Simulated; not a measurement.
# Pulling apart: C2, between Au (111) faces with pyramids, part 2 of 6

Aim: conductance and force as the electrodes are drawn apart.

DFT PBE, plane waves, PAW; relaxation of a junction, electrodes held but for their tips (the session's first sound run).

So far. Step 2 (Relaxation of the scattering region, displacement 0 Å): The largest force component on a free atom ends at 0.039 eV/Å, under the limit of 0.05. The apex atoms end 5.25 Å apart, and their nearest bridge atoms lie at 2.00 Å (Au–C) and 2.00 Å (Au–C).

### Step 3. The open system, displacement 0 Å

This step: DFT PBE, plane waves, PAW; transmission of a junction between electrodes.

The cell is now read as a scatterer between two semi-infinite leads, named by two sites one period apart. The scattering states in its self-consistent potential are matched to the leads' states at each energy. A mesh across the current samples the surface zone of the faces.

input.yaml reads:

```yaml
crystal:
  lattice:
    - [8.8246926292, 0.0, 0.0]
    - [4.4123463146, 7.6424079975, 0.0]
    - [0.0, 0.0, 26.5577452817]
  atoms:
    - { symbol: Au, position: [0.722222222, 0.722222222, 1.0e-10] }
    - { symbol: Au, position: [0.722222222, 0.055555556, 1.0e-10] }
    - { symbol: Au, position: [0.722222222, 0.388888889, 1.0e-10] }
    - { symbol: Au, position: [0.055555556, 0.722222222, 1.0e-10] }
    - { symbol: Au, position: [0.0555555557, 0.0555555557, 1.0e-10] }
    - { symbol: Au, position: [0.0555555557, 0.3888888887, 1.0e-10] }
    - { symbol: Au, position: [0.388888889, 0.722222222, 1.0e-10] }
    - { symbol: Au, position: [0.3888888887, 0.0555555557, 1.0e-10] }
    - { symbol: Au, position: [0.388888889, 0.388888889, 1.0e-10] }
    - { symbol: Au, position: [0.8333333333, 0.8333333333, 0.0904360326] }
    - { symbol: Au, position: [0.833333333, 0.166666667, 0.0904360326] }
    - { symbol: Au, position: [0.833333333, 0.5, 0.0904360326] }
    - { symbol: Au, position: [0.166666667, 0.833333333, 0.0904360326] }
    - { symbol: Au, position: [0.1666666667, 0.1666666667, 0.0904360326] }
    - { symbol: Au, position: [0.166666667, 0.5, 0.0904360326] }
    - { symbol: Au, position: [0.5, 0.833333333, 0.0904360326] }
    - { symbol: Au, position: [0.5, 0.166666667, 0.0904360326] }
    - { symbol: Au, position: [0.5, 0.5, 0.0904360326] }
    - { symbol: Au, position: [0.9444444443, 0.9444444443, 0.1808720651] }
    - { symbol: Au, position: [0.944444444, 0.277777778, 0.1808720651] }
    - { symbol: Au, position: [0.9444444443, 0.6111111113, 0.1808720651] }
    - { symbol: Au, position: [0.277777778, 0.944444444, 0.1808720651] }
    - { symbol: Au, position: [0.277777778, 0.277777778, 0.1808720651] }
    - { symbol: Au, position: [0.277777778, 0.611111111, 0.1808720651] }
    - { symbol: Au, position: [0.6111111113, 0.9444444443, 0.1808720651] }
    - { symbol: Au, position: [0.611111111, 0.277777778, 0.1808720651] }
    - { symbol: Au, position: [0.611111111, 0.611111111, 0.1808720651] }
    - { symbol: Au, position: [0.3926140659, 0.3926140659, 0.2671689821] }
    - { symbol: Au, position: [0.7147718683, 0.3926140659, 0.2671689821] }
    - { symbol: Au, position: [0.3926140659, 0.7147718683, 0.2671689821] }
    - { symbol: Au, position: [0.5, 0.5, 0.3558805221] }
    - { symbol: C, position: [0.5, 0.5, 0.4310970815] }
    - { symbol: C, position: [0.5, 0.5, 0.4784668858] }
    - { symbol: Au, position: [0.5, 0.5, 0.5536834452] }
    - { symbol: Au, position: [0.6073859341, 0.6073859341, 0.6423949852] }
    - { symbol: Au, position: [0.2852281317, 0.6073859341, 0.6423949852] }
    - { symbol: Au, position: [0.6073859341, 0.2852281317, 0.6423949852] }
    - { symbol: Au, position: [0.388888889, 0.388888889, 0.7286919021] }
    - { symbol: Au, position: [0.388888889, 0.722222222, 0.7286919021] }
    - { symbol: Au, position: [0.3888888887, 0.0555555557, 0.7286919021] }
    - { symbol: Au, position: [0.722222222, 0.388888889, 0.7286919021] }
    - { symbol: Au, position: [0.722222222, 0.722222222, 0.7286919021] }
    - { symbol: Au, position: [0.722222222, 0.055555556, 0.7286919021] }
    - { symbol: Au, position: [0.0555555557, 0.3888888887, 0.7286919021] }
    - { symbol: Au, position: [0.055555556, 0.722222222, 0.7286919021] }
    - { symbol: Au, position: [0.0555555557, 0.0555555557, 0.7286919021] }
    - { symbol: Au, position: [0.5, 0.5, 0.8191279346] }
    - { symbol: Au, position: [0.5, 0.833333333, 0.8191279346] }
    - { symbol: Au, position: [0.5, 0.166666667, 0.8191279346] }
    - { symbol: Au, position: [0.833333333, 0.5, 0.8191279346] }
    - { symbol: Au, position: [0.8333333333, 0.8333333333, 0.8191279346] }
    - { symbol: Au, position: [0.833333333, 0.166666667, 0.8191279346] }
    - { symbol: Au, position: [0.166666667, 0.5, 0.8191279346] }
    - { symbol: Au, position: [0.166666667, 0.833333333, 0.8191279346] }
    - { symbol: Au, position: [0.1666666667, 0.1666666667, 0.8191279346] }
    - { symbol: Au, position: [0.611111111, 0.611111111, 0.9095639671] }
    - { symbol: Au, position: [0.6111111113, 0.9444444443, 0.9095639671] }
    - { symbol: Au, position: [0.611111111, 0.277777778, 0.9095639671] }
    - { symbol: Au, position: [0.9444444443, 0.6111111113, 0.9095639671] }
    - { symbol: Au, position: [0.9444444443, 0.9444444443, 0.9095639671] }
    - { symbol: Au, position: [0.944444444, 0.277777778, 0.9095639671] }
    - { symbol: Au, position: [0.277777778, 0.611111111, 0.9095639671] }
    - { symbol: Au, position: [0.277777778, 0.944444444, 0.9095639671] }
    - { symbol: Au, position: [0.277777778, 0.277777778, 0.9095639671] }
kpoints:
  mp_grid: { grid: [4, 4, 1] }
scf:
  occupations: { method: fermi_dirac, width: 0.1 }
hamiltonian:
  xc: pbe
output:
  transmission:
    leads: [[55, 0]]
    e_range: [-0.42, 0.42]
    de: 0.035
    kmesh: [4, 4]
  write_potential: true
  write_density: true
  volumetric_format: npy
```

On the command line:

```bash
$ dft run input.yaml --threads 16 --pin off --max-ram 61440MiB --backend cuda --events-out ev --progress --plain --runs-dir out --max-vram 78GiB
```

Numbers of over 12 decimals in the logs are rounded to 6 here.

What it wrote:

```text
[...]
Crystal: 64 atoms, lattice volume = 1791.105 Å³
Basis set: ecut = 420 eV, 35039 PW (Γ)
Bands: 712, of which v1, the nominal top of the filled ones, is band 593 counted from 1 (592 counted from 0)
Symmetry: 12 space group operations
[...]
k-points: 4 of 16
[...]
SCF iter   1: F=—  HF=-815747.929317 eV  |F-HF|=—  |Δ(HF+E_count)|=         —  Δρ=4.80e-3  dr2=1.38e1  ethr=1.77e-3  ⟨swp⟩=6.0  Hψ=10768  notcnv=0  defer=265
[...]
SCF iter   6: F=—  HF=-815747.462249 eV  |F-HF|=—  |Δ(HF+E_count)|=   1.10e-2  Δρ=3.50e-4  dr2=1.89e-2  ethr=7.03e-6  ⟨swp⟩=2.0  Hψ=3530  notcnv=0  defer=328
[...]
SCF iter   9: F=—  HF=-815747.425884 eV  |F-HF|=—  |Δ(HF+E_count)|=   1.46e-4  Δρ=2.90e-5  dr2=1.49e-4  ethr=4.47e-8  ⟨swp⟩=2.0  Hψ=3201  notcnv=0  defer=328
[...]
SCF iter  11: F=-815747.444833 eV  HF=-815747.444833 eV  |F-HF|=2.95e-8  |Δ(HF+E_count)|=   8.45e-8  Δρ=8.95e-7  dr2=3.67e-8  ethr=8.43e-12  ⟨swp⟩=14.5  Hψ=16269  notcnv=0
SCF 1 converged in 11 iterations: F = -815747.444833 eV  dr2 = 3.67e-8
[...]
transmission: 17 of 164 steps passed
transmission: 45 of 164 steps passed
[...]
transmission: 164 of 164 steps passed
[...]
SCF converged after 11 iterations
[...]
--- Transmission ---
  basis      : 595 plane waves across, 41 finite elements along
  points     : 4, standing for a mesh of 4 x 4
  on the GPU : 4 of these points
  filling    : by the input's occupations and mesh, since the crystals that have channels conduct as metals do. If one of these is a semiconductor, that mesh has misplaced its level
  energies   : 25 from -0.420000 to 0.420000 eV about the Fermi level, 0.035000 eV apart; the leads are filled to 0.000000 eV, and channels, transmission and decay are at 0.000000 eV
  crystal 0  : Au9, at the sites [55, 0], period 2.4018 Å, over 14.41 Å; its Hamiltonian steps by up to 33.5 meV: too much for a lead, lay more layers or, if its atoms are ordered, name the step of that order
    offset         : up to 0.0000 Å between an atom of the period and one for which it stands
    filled         : 0.9 meV under the level at which it is neutral
    channels       : 7.687500e0 a spin
    conductance    : 8.8150e14 S/m² at 300 K; may be off by some 0.0 % by where its bands' edges are placed, 11.5 % from the k-mesh, 0.0 % from the distance to neutral
  junction   : crystal 0 to crystal 0, -0.50 to 23.65 Å
    transmission   : 2.251148e-1 a spin
    conductance    : 2.5801e13 S/m² at 300 K (3.7309e13 on every other point, 2.5667e13 on every other energy)
    error estimate : 0.5 % from the energy spacing and 0.6 % from band edges of the leads and from resonances (wavevectors taken as independent; lower de), 95.7 % from the k-mesh, 46.8 % from the steps of its leads' Hamiltonians or their offsets (lay more layers), 0.0 % from the distance to neutral
    resistance     : 3.7624e-2 Ω µm² beyond half of each lead's own
```

Wall time 52 s (1 × NVIDIA GB200 with 16 threads of Arm Neoverse V2, shared host); peak memory 6.5 GiB; 6.8 min of CPU time.

Numbers from this step:

* energy at zero smearing: -815747.0697 eV
* transmission at the energy nearest the Fermi level, one spin: 0.2251
* step of the lead's Hamiltonian: 33.5 meV
* conductance of the junction: 0.2246 G₀
* conductance of the bulk lead, a 3×3 cell, mean over the mesh: 7.673 G₀
* channels of the bulk lead, one spin, mean over the mesh: 7.688

Table of transmission, one spin by energy, zero at the Fermi level:

```tsv
energy (eV)	transmission, one spin
-0.420	0.440
-0.385	0.373
-0.350	0.327
-0.315	0.294
-0.280	0.269
-0.245	0.251
-0.210	0.245
-0.175	0.233
-0.140	0.228
-0.105	0.229
-0.070	0.226
-0.035	0.226
0.000	0.225
0.035	0.222
0.070	0.219
0.105	0.215
0.140	0.211
0.175	0.205
0.210	0.191
0.245	0.238
0.280	0.297
0.315	0.357
0.350	0.394
0.385	0.404
0.420	0.391
```

Table of open channels of the lead, one spin by energy, zero at the Fermi level:

```tsv
energy (eV)	open channels of the lead, one spin
-0.420	6.56
-0.385	6.56
-0.350	6.56
-0.315	7.31
-0.280	7.69
-0.245	7.69
-0.210	7.69
-0.175	7.69
-0.140	7.69
-0.105	7.69
-0.070	7.69
-0.035	7.69
0.000	7.69
0.035	7.69
0.070	7.69
0.105	7.69
0.140	7.69
0.175	7.69
0.210	7.31
0.245	7.31
0.280	7.31
0.315	7.31
0.350	7.31
0.385	7.31
0.420	7.31
```

The planar mean of the electrostatic potential energy, less the Fermi level oscillates, so the rows of the table below give means over windows of 2.51 Å about each position, cut where the curve ends. Its maxima inside the range that stand out by 2 % of the span (Å: eV): 1.2: 0.911, 3.5: 0.869, 6.2: 2.27, 8.4: 4.43, 10.6: 5.59, 12.1: 5.70, 13.6: 5.56, 15.8: 4.40, 18.0: 2.35, 20.5: 0.927, 22.9: 0.773, 25.4: 0.907. Its minima: 2.5: -16.0, 4.9: -16.0, 7.2: -1.65, 9.4: 3.28, 11.5: 4.84, 12.7: 4.82, 14.8: 3.27, 17.0: -1.72, 19.5: -15.8, 21.7: -16.2, 24.2: -16.2.

Planar mean of the electrostatic potential energy, less the Fermi level against z; means over each step:

```tsv
z (Å)	planar mean of the electrostatic potential energy, less the Fermi level (eV)
1.25	-8.17
3.76	-8.08
6.27	-2.36
8.79	3.36
11.29	5.23
13.80	4.55
16.31	1.57
18.82	-6.66
21.33	-7.68
23.84	-7.52
26.35	-5.49
```

By hand: the program gives 2.5801 × 10^13 S/m² over the cell's cross-section of 67.44 Å² = 6.744 × 10^-19 m², so one cell conducts 1.740 × 10^-5 S. Divided by G0 = 2e²/h = 7.748 × 10^-5 S this is 0.225 G0, a resistance of 57.5 kΩ.

The conductance is 0.225 G₀. The lead's Hamiltonian steps by 33.5 meV, which the program calls too much for a lead. The largest term of the program's error estimate is 96 %, from the k-mesh.

### Step 4. Relaxing the junction, displacement 0.3 Å

This step: DFT PBE, plane waves, PAW; relaxation of a junction, electrodes held but for their tips.

The electrodes are moved to a displacement of 0.3 Å, starting from the last relaxed geometry, with the added length put in thirds behind each tip atom and into one gap between the tips; the free atoms then relax.

The cell differs from the one that the last finished run ended in (c 26.558 → 26.858 Å).

input.yaml reads:

```yaml
crystal:
  lattice:
    - [8.8246926292, 0.0, 0.0]
    - [4.4123463146, 7.6424079975, 0.0]
    - [0.0, 0.0, 26.8577452817]
  atoms:
    - { symbol: Au, position: [0.722222222, 0.722222222, 0.0] }
    - { symbol: Au, position: [0.722222222, 0.055555556, 0.0] }
    - { symbol: Au, position: [0.722222222, 0.388888889, 0.0] }
    - { symbol: Au, position: [0.055555556, 0.722222222, 0.0] }
    - { symbol: Au, position: [0.055555556, 0.055555556, 0.0] }
    - { symbol: Au, position: [0.055555556, 0.388888889, 0.0] }
    - { symbol: Au, position: [0.388888889, 0.722222222, 0.0] }
    - { symbol: Au, position: [0.388888889, 0.055555556, 0.0] }
    - { symbol: Au, position: [0.388888889, 0.388888889, 0.0] }
    - { symbol: Au, position: [0.833333333, 0.833333333, 0.089425866] }
    - { symbol: Au, position: [0.833333333, 0.166666667, 0.089425866] }
    - { symbol: Au, position: [0.833333333, 0.5, 0.089425866] }
    - { symbol: Au, position: [0.166666667, 0.833333333, 0.089425866] }
    - { symbol: Au, position: [0.166666667, 0.166666667, 0.089425866] }
    - { symbol: Au, position: [0.166666667, 0.5, 0.089425866] }
    - { symbol: Au, position: [0.5, 0.833333333, 0.089425866] }
    - { symbol: Au, position: [0.5, 0.166666667, 0.089425866] }
    - { symbol: Au, position: [0.5, 0.5, 0.089425866] }
    - { symbol: Au, position: [0.944444444, 0.944444444, 0.178851731] }
    - { symbol: Au, position: [0.944444444, 0.277777778, 0.178851731] }
    - { symbol: Au, position: [0.944444444, 0.611111111, 0.178851731] }
    - { symbol: Au, position: [0.277777778, 0.944444444, 0.178851731] }
    - { symbol: Au, position: [0.277777778, 0.277777778, 0.178851731] }
    - { symbol: Au, position: [0.277777778, 0.611111111, 0.178851731] }
    - { symbol: Au, position: [0.611111111, 0.944444444, 0.178851731] }
    - { symbol: Au, position: [0.611111111, 0.277777778, 0.178851731] }
    - { symbol: Au, position: [0.611111111, 0.611111111, 0.178851731] }
    - { symbol: Au, position: [0.392614066, 0.392614066, 0.264184715] }
    - { symbol: Au, position: [0.714771868, 0.392614066, 0.264184715] }
    - { symbol: Au, position: [0.392614066, 0.714771868, 0.264184715] }
    - { symbol: Au, position: [0.5, 0.5, 0.355628671] }
    - { symbol: C, position: [0.5, 0.5, 0.430005064] }
    - { symbol: C, position: [0.5, 0.5, 0.48056907] }
    - { symbol: Au, position: [0.5, 0.5, 0.554945464] }
    - { symbol: Au, position: [0.607385934, 0.607385934, 0.64638942] }
    - { symbol: Au, position: [0.285228132, 0.607385934, 0.64638942] }
    - { symbol: Au, position: [0.607385934, 0.285228132, 0.64638942] }
    - { symbol: Au, position: [0.388888889, 0.388888889, 0.731722403] }
    - { symbol: Au, position: [0.388888889, 0.722222222, 0.731722403] }
    - { symbol: Au, position: [0.388888889, 0.055555556, 0.731722403] }
    - { symbol: Au, position: [0.722222222, 0.388888889, 0.731722403] }
    - { symbol: Au, position: [0.722222222, 0.722222222, 0.731722403] }
    - { symbol: Au, position: [0.722222222, 0.055555556, 0.731722403] }
    - { symbol: Au, position: [0.055555556, 0.388888889, 0.731722403] }
    - { symbol: Au, position: [0.055555556, 0.722222222, 0.731722403] }
    - { symbol: Au, position: [0.055555556, 0.055555556, 0.731722403] }
    - { symbol: Au, position: [0.5, 0.5, 0.821148269] }
    - { symbol: Au, position: [0.5, 0.833333333, 0.821148269] }
    - { symbol: Au, position: [0.5, 0.166666667, 0.821148269] }
    - { symbol: Au, position: [0.833333333, 0.5, 0.821148269] }
    - { symbol: Au, position: [0.833333333, 0.833333333, 0.821148269] }
    - { symbol: Au, position: [0.833333333, 0.166666667, 0.821148269] }
    - { symbol: Au, position: [0.166666667, 0.5, 0.821148269] }
    - { symbol: Au, position: [0.166666667, 0.833333333, 0.821148269] }
    - { symbol: Au, position: [0.166666667, 0.166666667, 0.821148269] }
    - { symbol: Au, position: [0.611111111, 0.611111111, 0.910574134] }
    - { symbol: Au, position: [0.611111111, 0.944444444, 0.910574134] }
    - { symbol: Au, position: [0.611111111, 0.277777778, 0.910574134] }
    - { symbol: Au, position: [0.944444444, 0.611111111, 0.910574134] }
    - { symbol: Au, position: [0.944444444, 0.944444444, 0.910574134] }
    - { symbol: Au, position: [0.944444444, 0.277777778, 0.910574134] }
    - { symbol: Au, position: [0.277777778, 0.611111111, 0.910574134] }
    - { symbol: Au, position: [0.277777778, 0.944444444, 0.910574134] }
    - { symbol: Au, position: [0.277777778, 0.277777778, 0.910574134] }
kpoints:
  mp_grid: { grid: [2, 2, 1] }
scf:
  occupations: { method: fermi_dirac, width: 0.1 }
hamiltonian:
  xc: pbe
relax:
  constraints:
    - { sites: [0, 1, 2, 3, 4, 5, 6, 7, 8, 9, 10, 11, 12, 13, 14, 15, 16, 17, 18, 19, 20, 21, 22, 23, 24, 25, 26, 37, 38, 39, 40, 41, 42, 43, 44, 45, 46, 47, 48, 49, 50, 51, 52, 53, 54, 55, 56, 57, 58, 59, 60, 61, 62, 63] }
  f_tol: 0.05
  max_steps: 45
```

What it wrote:

```text
[...]
Crystal: 64 atoms, lattice volume = 1811.337 Å³
Basis set: ecut = 420 eV, 35447 PW (Γ), exchange–correlation on 120×120×360 points (8 copies of the dense FFT grid, shifted against one another)
Bands: 712, of which v1, the nominal top of the filled ones, is band 593 counted from 1 (592 counted from 0)
Symmetry: 12 space group operations
[...]
k-points: 2 of 4
[...]
- { symbol: Au, position: [0.833333, 0.833333, 0.089426] }
    - { symbol: Au, position: [0.833333333, 0.166667, 0.089426] }
    - { symbol: Au, position: [0.833333, 0.500000, 0.089426] }
[...]
- { symbol: C, position: [0.5, 0.500000, 0.431810] }
    - { symbol: C, position: [0.5, 0.500000, 0.478764] }
[...]
- { symbol: Au, position: [0.944444, 0.277777778, 0.910574] }
    - { symbol: Au, position: [0.277777778, 0.611111, 0.910574] }
    - { symbol: Au, position: [0.277778, 0.944444, 0.910574] }
    - { symbol: Au, position: [0.277778, 0.277777778, 0.910574] }
[key lines of the parts left out:]
SCF converged after 4 iterations
```

Elapsed: 4.4 s, on 1 × NVIDIA GB200 with 16 threads; peak memory 1.6 GiB.

The steps of the relaxation:

```tsv
step	energy less that of the first step (eV)	largest force component (eV/Å)
1	0.0000	5.1733
2	-0.2621	1.7173
3	-0.2837	0.4566
4	-0.2857	0.0208
5	-0.2857	0.0247
```

The run keeps the 12 symmetry operations that it works with, so distortions that break them were not tested.

The atoms that moved most (Å):

```tsv
atom	dx	dy	dz	length
C32	0.000	0.000	0.048	0.048
C33	0.000	0.000	-0.048	0.048
Au37	0.000	0.013	-0.028	0.031
Au36	0.011	-0.006	-0.028	0.031
Au35	-0.011	-0.006	-0.028	0.031
Au28	0.011	0.006	0.028	0.031
Au29	-0.011	0.006	0.028	0.031
Au30	0.000	-0.013	0.028	0.031
```

By hand: the energy changes by +0.3847 eV over 0.30 Å, a mean force of 1.282 eV/Å × 1.602 = 2.05 nN, on the relaxations' thin mesh.

The largest force component on a free atom ends at 0.025 eV/Å, under the limit of 0.05. The apex atoms end 5.29 Å apart, and their nearest bridge atoms lie at 2.02 Å (Au–C) and 2.02 Å (Au–C).

(Part 2 of 6 ends here.)

[Logs are printed without paths, hosts, clocks, repeated set-up lines and the standing remarks that a program may print on its own settings, such as how far it seeks lower states.]

[Hosts, paths, dates, database ids (printed as entryN), source tags and the programs' standing remarks are cut or masked in the printed files.]
